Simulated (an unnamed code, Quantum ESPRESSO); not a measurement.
# honeycomb SbBi, 1 layer in an electric field, part 4 of 6

Aim: how honeycomb SbBi, 1 layer screens a field along its normal, and what the field does to its bands.

Quantum ESPRESSO 7.5; plane-wave DFT, PBE, GBRV ultrasoft pseudopotentials; geometry and cross-check by the unnamed code with PAW datasets.

So far. Step 4 (Electrostatic potential): The vacuum is flat to 0.2 meV/Å, so its level is well defined. Inside the slab the curve depends on the local part of the pseudopotentials; only the vacuum level has a meaning of its own. Step 5 (Band structure: no field): Along this path the valence top lies at Γ and the conduction bottom at Γ.

## 6. Ground state: field 0.1 V/Å

eamp is the field in Hartree atomic units (1 a.u. = 51.42 V/Å). With dipfield on, it is the field in the vacuum beside an isolated sheet. The run starts from the density of the one before.

File f1.in:

```
&control
  prefix = 'f1'
  outdir = './out'
  pseudo_dir = './pseudo'
  calculation = 'scf'
  tprnfor = .true.
  tefield = .true.
  dipfield = .true.
/
&system
  ibrav = 0
  nat = 2
  ntyp = 2
  ecutwfc = 40
  ecutrho = 200
  occupations = 'smearing'
  smearing = 'fd'
  degauss = 0.004
  edir = 3
  emaxpos = 0.97
  eopreg = 0.04
  eamp = 0.00194469
/
&electrons
  conv_thr = 1e-09
  mixing_beta = 0.4
  electron_maxstep = 120
  mixing_mode = 'plain'
  startingpot = 'file'
/
ATOMIC_SPECIES
  Bi  208.9804  bi_pbe_v1.uspp.F.UPF
  Sb  121.7600  sb_pbe_v1.4.uspp.F.UPF
CELL_PARAMETERS angstrom
  4.24584610211086 0.00000000000000 0.00000000000000
  -2.12292305105543 3.67701058498714 -0.00000000000000
  0.00000000000000 -0.00000000000000 18.69000000000000
ATOMIC_POSITIONS crystal
  Bi  0.666666666667 0.333333333333 0.455208835137
  Sb  0.333333333333 0.666666666667 0.544791164863
K_POINTS automatic
  6 6 1 0 0 0
```

The run is started by

```bash
> cp -r out/f0.save out/f1.save
> OMP_NUM_THREADS=1 mpirun -n 2 pw.x -nk 2 -in f1.in > f1.out
```

The program printed:

```text
[banner, memory and clock lines left out]
Program PWSCF v.7.5 starts
[...]
number of electrons       =        30.00
     number of Kohn-Sham states=           19
     kinetic-energy cutoff     =      40.0000  Ry
     charge density cutoff     =     200.0000  Ry
[...]
number of k points=    20  Fermi-Dirac smearing, width (Ry)=  0.0040
[...]
Dense  grid:    93915 G-vectors     FFT dimensions: (  40,  40, 160)
[...]
The initial density is read from file :
[...]
negative rho (up, down):  4.655E-02 0.000E+00
[...]
Starting wfcs are   18 randomized atomic wfcs +    1 random wfcs
[...]
negative rho (up, down):  4.667E-02 0.000E+00
[...]
estimated scf accuracy    <       0.00970454 Ry
[...]
negative rho (up, down):  4.657E-02 0.000E+00
[...]
estimated scf accuracy    <       0.07136486 Ry
[...]
negative rho (up, down):  4.657E-02 0.000E+00
[...]
estimated scf accuracy    <       0.00002161 Ry
[...]
negative rho (up, down):  4.656E-02 0.000E+00
[...]
estimated scf accuracy    <       0.00000395 Ry
[...]
negative rho (up, down):  4.656E-02 0.000E+00
[...]
estimated scf accuracy    <       0.00000031 Ry
[...]
negative rho (up, down):  4.656E-02 0.000E+00
[...]
estimated scf accuracy    <       0.00000008 Ry
[...]
negative rho (up, down):  4.655E-02 0.000E+00
[...]
estimated scf accuracy    <          3.4E-09 Ry
[...]
negative rho (up, down):  4.655E-02 0.000E+00
[...]
estimated scf accuracy    <          1.0E-09 Ry
[...]
negative rho (up, down):  4.655E-02 0.000E+00
[...]
Computed dipole along edir(3) :
        Dipole               -0.0186 Ry au,         -0.0473 Debye
        Dipole field         -0.0001 Ry au,
        E field amplitude [Ha a.u.]:  1.9447E-03
        Potential amp.        0.1399 Ry
        Total length         33.9062 bohr
[...]
the Fermi energy is    -0.8616 ev
!    total energy              =    -370.20691494 Ry
     estimated scf accuracy    <          2.2E-10 Ry
     smearing contrib. (-TS)   =      -0.00000104 Ry
     internal energy E=F+TS    =    -370.20691390 Ry
[...]
one-electron contribution =    -946.59401555 Ry
     hartree contribution      =     478.88865334 Ry
     xc contribution           =    -108.59494739 Ry
     ewald contribution        =     206.09332106 Ry
     electric field correction =       0.00007464 Ry
     convergence has been achieved in   9 iterations
     negative rho (up, down):  4.655E-02 0.000E+00
[...]
Total force =     0.000819     Total SCF correction =     0.000134
[...]
```

This step gave:

```
free energy                          : -5036.9217 eV
Fermi energy                         : -0.8616 eV
dipole along the normal              : -0.009848 e·Å
valence top, on the run's zero       : -1.354 eV
conduction bottom, on the run's zero : -0.4010 eV
gap by band count                    : 0.9530 eV
```

The dipole goes from -0.0499 to -0.0098 e Å, 0.4010 e Å per V/Å.

## 7. Potential by pp.x

File f1.pot.in:

```
&inputpp
  prefix = 'f1'
  outdir = './out'
  filplot = 'f1.pot.dat'
  plot_num = 11
/
```

The run is started by

```bash
> OMP_NUM_THREADS=1 mpirun -n 2 pp.x -in f1.pot.in > f1.pot.out
```

Numbers from this step:

* slope of the potential above: 0.1001 eV/Å
* upper vacuum line continued to the top atoms, over the valence top: 4.671 eV
* slope of the potential below: 0.09978 eV/Å
* lower vacuum line continued to the bottom atoms, over the valence top: 4.388 eV

The slope in the vacuum is 0.100 eV/Å for an applied 0.10 V/Å, as it should be.

## 8. Ground state: field 0.2 V/Å

f2.in, as its differences from the input of step 6:

```diff
@@ -1,3 +1,3 @@
 &control
-  prefix = 'f1'
+  prefix = 'f2'
   outdir = './out'
@@ -21,3 +21,3 @@
   eopreg = 0.04
-  eamp = 0.00194469
+  eamp = 0.00388938
 /
```

The run is started by

```bash
> cp -r out/f0.save out/f2.save
> OMP_NUM_THREADS=1 mpirun -n 2 pw.x -nk 2 -in f2.in > f2.out
```

The program printed:

```text
[banner, memory and clock lines left out]
Program PWSCF v.7.5 starts
[...]
number of electrons       =        30.00
     number of Kohn-Sham states=           19
     kinetic-energy cutoff     =      40.0000  Ry
     charge density cutoff     =     200.0000  Ry
[...]
number of k points=    20  Fermi-Dirac smearing, width (Ry)=  0.0040
[...]
Dense  grid:    93915 G-vectors     FFT dimensions: (  40,  40, 160)
[...]
The initial density is read from file :
[...]
negative rho (up, down):  4.655E-02 0.000E+00
[...]
Starting wfcs are   18 randomized atomic wfcs +    1 random wfcs
[...]
negative rho (up, down):  4.676E-02 0.000E+00
[...]
estimated scf accuracy    <       0.03922942 Ry
[...]
negative rho (up, down):  4.656E-02 0.000E+00
[...]
estimated scf accuracy    <       0.28284420 Ry
[...]
negative rho (up, down):  4.656E-02 0.000E+00
[...]
estimated scf accuracy    <       0.00013226 Ry
[...]
negative rho (up, down):  4.656E-02 0.000E+00
[...]
estimated scf accuracy    <       0.00001036 Ry
[...]
negative rho (up, down):  4.655E-02 0.000E+00
[...]
estimated scf accuracy    <       0.00000091 Ry
[...]
negative rho (up, down):  4.655E-02 0.000E+00
[...]
estimated scf accuracy    <       0.00000009 Ry
[...]
negative rho (up, down):  4.655E-02 0.000E+00
[...]
estimated scf accuracy    <       0.00000002 Ry
[...]
negative rho (up, down):  4.655E-02 0.000E+00
[...]
estimated scf accuracy    <          3.3E-09 Ry
[...]
negative rho (up, down):  4.655E-02 0.000E+00
[...]
Computed dipole along edir(3) :
        Dipole                0.0575 Ry au,          0.1462 Debye
        Dipole field          0.0004 Ry au,
        E field amplitude [Ha a.u.]:  3.8894E-03
        Potential amp.        0.2389 Ry
        Total length         33.9062 bohr
[...]
the Fermi energy is    -0.8586 ev
!    total energy              =    -370.20699068 Ry
     estimated scf accuracy    <          1.5E-10 Ry
     smearing contrib. (-TS)   =      -0.00000110 Ry
     internal energy E=F+TS    =    -370.20698957 Ry
[...]
one-electron contribution =    -946.57700752 Ry
     hartree contribution      =     478.87160421 Ry
     xc contribution           =    -108.59448105 Ry
     ewald contribution        =     206.09332106 Ry
     electric field correction =      -0.00042627 Ry
     convergence has been achieved in   9 iterations
     negative rho (up, down):  4.655E-02 0.000E+00
[...]
Total force =     0.000929     Total SCF correction =     0.000097
[...]
```

Numbers from this step:

```
free energy                          : -5036.9227 eV
Fermi energy                         : -0.8586 eV
dipole along the normal              : 0.03044 e·Å
valence top, on the run's zero       : -1.347 eV
conduction bottom, on the run's zero : -0.4019 eV
gap by band count                    : 0.9455 eV
```

The dipole goes from -0.0499 to 0.0304 e Å, 0.4019 e Å per V/Å.

## 9. Potential by pp.x

File f2.pot.in:

```
&inputpp
  prefix = 'f2'
  outdir = './out'
  filplot = 'f2.pot.dat'
  plot_num = 11
/
```

The run is started by

```bash
> OMP_NUM_THREADS=1 mpirun -n 2 pp.x -in f2.pot.in > f2.pot.out
```

Numbers from this step:

| Item | Value |
| --- | --- |
| slope of the potential above | 0.2001 eV/Å |
| upper vacuum line continued to the top atoms, over the valence top | 4.531 eV |
| slope of the potential below | 0.1997 eV/Å |
| lower vacuum line continued to the bottom atoms, over the valence top | 4.548 eV |

The slope in the vacuum is 0.200 eV/Å for an applied 0.20 V/Å, as it should be.

## 10. Band structure: field 0.2 V/Å

File f2.bands.in:

```
&control
  prefix = 'f2.bands'
  outdir = './out'
  pseudo_dir = './pseudo'
  calculation = 'bands'
  tefield = .true.
  dipfield = .true.
/
&system
  ibrav = 0
  nat = 2
  ntyp = 2
  ecutwfc = 40
  ecutrho = 200
  occupations = 'smearing'
  smearing = 'fd'
  degauss = 0.004
  edir = 3
  emaxpos = 0.97
  eopreg = 0.04
  eamp = 0.00388938
  nbnd = 21
/
&electrons
  conv_thr = 1e-07
  mixing_beta = 0.4
  electron_maxstep = 120
  mixing_mode = 'local-TF'
/
ATOMIC_SPECIES
  Bi  208.9804  bi_pbe_v1.uspp.F.UPF
  Sb  121.7600  sb_pbe_v1.4.uspp.F.UPF
CELL_PARAMETERS angstrom
  4.24584610211086 0.00000000000000 0.00000000000000
  -2.12292305105543 3.67701058498714 -0.00000000000000
  0.00000000000000 -0.00000000000000 18.69000000000000
ATOMIC_POSITIONS crystal
  Bi  0.666666666667 0.333333333333 0.455208835137
  Sb  0.333333333333 0.666666666667 0.544791164863
K_POINTS crystal_b
4
  0.0000000000 0.0000000000 0.0000000000 14
  0.5000000000 0.0000000000 0.0000000000 14
  0.3333333333 0.3333333333 0.0000000000 14
  0.0000000000 0.0000000000 0.0000000000 1
```

The run is started by

```bash
> cp -r out/f2.save out/f2.bands.save
> cp out/f2.xml out/f2.bands.xml
> OMP_NUM_THREADS=1 mpirun -n 2 pw.x -nk 2 -in f2.bands.in > f2.bands.out
```

The program printed:

```text
[banner, memory and clock lines left out]
Program PWSCF v.7.5 starts
[citation notice left out]

[...]
bravais-lattice index     =            0
     lattice parameter (alat)  =       8.0235  a.u.
     unit-cell volume          =    1969.0876 (a.u.)^3
     number of atoms/cell      =            2
     number of atomic types    =            2
     number of electrons       =        30.00
     number of Kohn-Sham states=           21
     kinetic-energy cutoff     =      40.0000  Ry
     charge density cutoff     =     200.0000  Ry
     Exchange-correlation=  SLA  PW   PBX  PBC
                           (   1   4   3   4   0   0   0)

[...]
PseudoPot. # 1 for Bi read from file:
     ./pseudo/bi_pbe_v1.uspp.F.UPF
     Pseudo is Ultrasoft + core correction, Zval = 15.0
     Generated by new atomic code, or converted to UPF format
     Using radial grid of  899 points,  6 beta functions with:
                l(1) =   0
                l(2) =   0
                l(3) =   1
                l(4) =   1
                l(5) =   2
                l(6) =   2
     Q(r) pseudized with  6 coefficients,  rinner =    1.000   1.000   1.000
                                                       1.000   1.000

     PseudoPot. # 2 for Sb read from file:
     ./pseudo/sb_pbe_v1.4.uspp.F.UPF
     Pseudo is Ultrasoft + core correction, Zval = 15.0
     Generated by new atomic code, or converted to UPF format
     Using radial grid of  891 points,  6 beta functions with:
                l(1) =   0
                l(2) =   0
                l(3) =   1
                l(4) =   1
                l(5) =   2
                l(6) =   2
     Q(r) pseudized with  8 coefficients,  rinner =    1.350   1.350   1.350
                                                       1.350   1.350

     atomic species   valence    mass     pseudopotential
     Bi               15.00   208.98040     Bi( 1.00)
     Sb               15.00   121.76000     Sb( 1.00)

     No symmetry found

[...]
number of k points=    43  Fermi-Dirac smearing, width (Ry)=  0.0040
[...]
Dense  grid:    93915 G-vectors     FFT dimensions: (  40,  40, 160)

     Smooth grid:    67217 G-vectors     FFT dimensions: (  36,  36, 144)

     Check: negative core charge=   -0.000004

     The potential is recalculated from file :
     ./out/f2.bands.save/charge-density

     negative rho (up, down):  4.655E-02 0.000E+00

     Adding external electric field

     Computed dipole along edir(3) :
        Dipole                0.0575 Ry au,          0.1462 Debye
        Dipole field          0.0004 Ry au,

        E field amplitude [Ha a.u.]:  3.8894E-03
        Potential amp.        0.2389 Ry
        Total length         33.9062 bohr

     Starting wfcs are   18 randomized atomic wfcs +    3 random wfcs

     Band Structure Calculation
     Davidson diagonalization with overlap

     ethr =  3.33E-10,  avg # of iterations = 39.0

     End of band structure calculation

          k = 0.0000 0.0000 0.0000 (  8291 PWs)   bands (ev):

   -29.8005 -29.8005 -29.7659 -29.7659 -29.7511 -23.6917 -23.6917 -23.6553
   -23.6553 -23.6477 -13.2223  -8.4841  -1.9560  -1.3474  -1.3474  -0.4019
     1.3431   1.3431   1.8438   2.8821   3.5448

          k = 0.0357 0.0206 0.0000 (  8320 PWs)   bands (ev):

   -29.8005 -29.8005 -29.7659 -29.7659 -29.7510 -23.6918 -23.6916 -23.6555
   -23.6553 -23.6476 -13.2106  -8.4862  -1.9514  -1.5510  -1.3781  -0.2185
     1.2942   1.3720   1.8621   2.8999   3.5671

[...]
```

Band numbers count within the set of bands kept for display. The electronic bands at the labelled points (eV, zero at the highest filled level of the SCF mesh; v1 is the highest filled band, c1 the lowest empty one):

```tsv
point	v4	v3	v2	v1	c1	c2	c3	c4
Γ	-7.14	-0.61	0.00	0.00	0.95	2.69	2.69	3.19
halfway	-7.37	-2.45	-0.88	-0.64	1.17	3.10	3.33	3.90
M	-8.20	-2.96	-1.50	-1.46	1.53	2.38	3.41	4.97
halfway	-8.26	-3.01	-2.02	-1.51	2.02	2.68	3.09	5.38
K	-8.39	-3.26	-1.91	-1.75	1.53	3.31	3.35	6.22
halfway	-7.48	-2.46	-1.75	-0.61	1.94	2.57	3.40	4.12
Γ	-7.14	-0.61	0.00	0.00	0.95	2.69	2.69	3.19
```

The electronic bands as a text plot (rows in eV, shown from -8.0 to 4.9 only):

```
    4.6 |+   +++++++   +++                       +++  +++++++   +
    4.1 |++++      ++++                             ++++     ++++
    3.5 |    +++++++++++++++++++      ++++++++++++++++++++++++
    3.0 |+++++++++++++++        +++++++++ ++++           ++++++++
    2.5 |+++++++        ++++++++++++          +++++++++++++++++++
    1.9 |                       ++++++      +++++++++++++++++
    1.4 |  +++++++++ +++++++++++      ++++++                 +++
    0.9 |++         +                                           +
    0.3 |
   -0.2 |*******                                           ******
   -0.7 |**************                          ****************
   -1.3 |    ***    ******************      *****     ***  **
   -1.8 |       *               ************        **  ***
   -2.4 |        ***                        ************
   -2.9 |           ******************      *****
   -3.4 |                             ******
   -4.0 |
   -4.5 |
   -5.0 |
   -5.6 |
   -6.1 |
   -6.7 |
   -7.2 |***********                                  ***********
   -7.7 |           ******                     *******
         Γ                   M           K                      Γ
```

Upper empty bands that drop with the field can be states of the vacuum, held by the sawtooth; they depend on the cell's width.

Along this path the valence top lies at Γ and the conduction bottom at Γ.

## 11. SCF with pw.x: field -0.2 V/Å

f3.in, as its differences from the input of step 8:

```diff
@@ -1,3 +1,3 @@
 &control
-  prefix = 'f2'
+  prefix = 'f3'
   outdir = './out'
@@ -21,3 +21,3 @@
   eopreg = 0.04
-  eamp = 0.00388938
+  eamp = -0.00388938
 /
```

The run is started by

```bash
> cp -r out/f0.save out/f3.save
> OMP_NUM_THREADS=1 mpirun -n 2 pw.x -nk 2 -in f3.in > f3.out
```

The program printed:

```text
[banner, memory and clock lines left out]
Program PWSCF v.7.5 starts
[...]
number of electrons       =        30.00
     number of Kohn-Sham states=           19
     kinetic-energy cutoff     =      40.0000  Ry
     charge density cutoff     =     200.0000  Ry
[...]
number of k points=    20  Fermi-Dirac smearing, width (Ry)=  0.0040
[...]
Dense  grid:    93915 G-vectors     FFT dimensions: (  40,  40, 160)
[...]
The initial density is read from file :
[...]
negative rho (up, down):  4.655E-02 0.000E+00
[...]
Starting wfcs are   18 randomized atomic wfcs +    1 random wfcs
[...]
negative rho (up, down):  4.631E-02 0.000E+00
[...]
estimated scf accuracy    <       0.03764824 Ry
[...]
negative rho (up, down):  4.650E-02 0.000E+00
[...]
estimated scf accuracy    <       0.27848665 Ry
[...]
negative rho (up, down):  4.651E-02 0.000E+00
[...]
estimated scf accuracy    <       0.00005056 Ry
[...]
negative rho (up, down):  4.652E-02 0.000E+00
[...]
estimated scf accuracy    <       0.00002356 Ry
[...]
negative rho (up, down):  4.653E-02 0.000E+00
[...]
estimated scf accuracy    <       0.00000076 Ry
[...]
negative rho (up, down):  4.653E-02 0.000E+00
[...]
estimated scf accuracy    <       0.00000011 Ry
[...]
negative rho (up, down):  4.653E-02 0.000E+00
[...]
estimated scf accuracy    <       0.00000001 Ry
[...]
negative rho (up, down):  4.653E-02 0.000E+00
[...]
estimated scf accuracy    <          4.6E-09 Ry
[...]
negative rho (up, down):  4.653E-02 0.000E+00
[...]
Computed dipole along edir(3) :
        Dipole               -0.2457 Ry au,         -0.6246 Debye
        Dipole field         -0.0016 Ry au,
        E field amplitude [Ha a.u.]: -3.8894E-03
        Potential amp.       -0.1574 Ry
        Total length         33.9062 bohr
[...]
the Fermi energy is    -0.8834 ev
!    total energy              =    -370.20845811 Ry
     estimated scf accuracy    <          5.1E-10 Ry
     smearing contrib. (-TS)   =      -0.00000089 Ry
     internal energy E=F+TS    =    -370.20845722 Ry
[...]
one-electron contribution =    -946.61841425 Ry
     hartree contribution      =     478.91388991 Ry
     xc contribution           =    -108.59572786 Ry
     ewald contribution        =     206.09332106 Ry
     electric field correction =      -0.00152608 Ry
     convergence has been achieved in   9 iterations
     negative rho (up, down):  4.653E-02 0.000E+00
[...]
Total force =     0.000628     Total SCF correction =     0.000158
[...]
```

This step gave:

| Item | Value |
| --- | --- |
| free energy | -5036.9427 eV |
| Fermi energy | -0.8834 eV |
| dipole along the normal | -0.1300 e·Å |
| valence top, on the run's zero | -1.385 eV |
| conduction bottom, on the run's zero | -0.4118 eV |
| gap by band count | 0.9736 eV |

The dipole goes from -0.0499 to -0.1300 e Å, 0.4005 e Å per V/Å.

## 12. Electrostatic potential

File f3.pot.in:

```
&inputpp
  prefix = 'f3'
  outdir = './out'
  filplot = 'f3.pot.dat'
  plot_num = 11
/
```

The run is started by

```bash
> OMP_NUM_THREADS=1 mpirun -n 2 pp.x -in f3.pot.in > f3.pot.out
```

Read from the output:

```
slope of the potential above                                          : -0.1998 eV/Å
upper vacuum line continued to the top atoms, over the valence top    : 5.101 eV
slope of the potential below                                          : -0.2001 eV/Å
lower vacuum line continued to the bottom atoms, over the valence top : 3.930 eV
```

The slope in the vacuum is -0.200 eV/Å for an applied -0.20 V/Å, as it should be.

Each curve counts from the valence top of its own run.

The runs together. The potential energy by z:

```tsv
z (Å)	potential at 0 V/Å (eV)	potential at 0.1 V/Å (eV)	potential at 0.2 V/Å (eV)	potential at -0.2 V/Å (eV)
0	4.38	4.03	3.69	5.07
1	4.23	3.64	3.05	5.43
2	4.23	3.74	3.25	5.23
3	4.23	3.84	3.45	5.03
4	4.23	3.94	3.65	4.83
5	4.23	4.03	3.84	4.63
6	4.16	4.06	3.96	4.37
7	3.35	3.33	3.30	3.41
8	-6.21	-6.21	-6.21	-6.21
9	-7.80	-7.80	-7.80	-7.80
10	-8.55	-8.55	-8.55	-8.54
11	-0.0228	-0.0159	-0.00918	-0.0357
12	4.45	4.51	4.57	4.35
13	4.79	4.93	5.07	4.51
14	4.81	5.05	5.29	4.34
15	4.81	5.15	5.50	4.14
16	4.81	5.25	5.70	3.94
17	4.81	5.35	5.90	3.74
18	4.81	5.45	6.10	3.54
```

[end of part 4 of 6]

[Logs are printed without paths, hosts, clocks, repeated set-up lines and the standing remarks that a program may print on its own settings, such as how far it seeks lower states.]

[Hosts, paths, dates, database ids (printed as entryN), source tags and the programs' standing remarks are cut or masked in the printed files.]

[Maps of the electrostatic potential energy from the unnamed code leave out the sawtooth potential of an applied field or a dipole correction, so their vacuum need not be flat; planar profiles and work functions include it.]
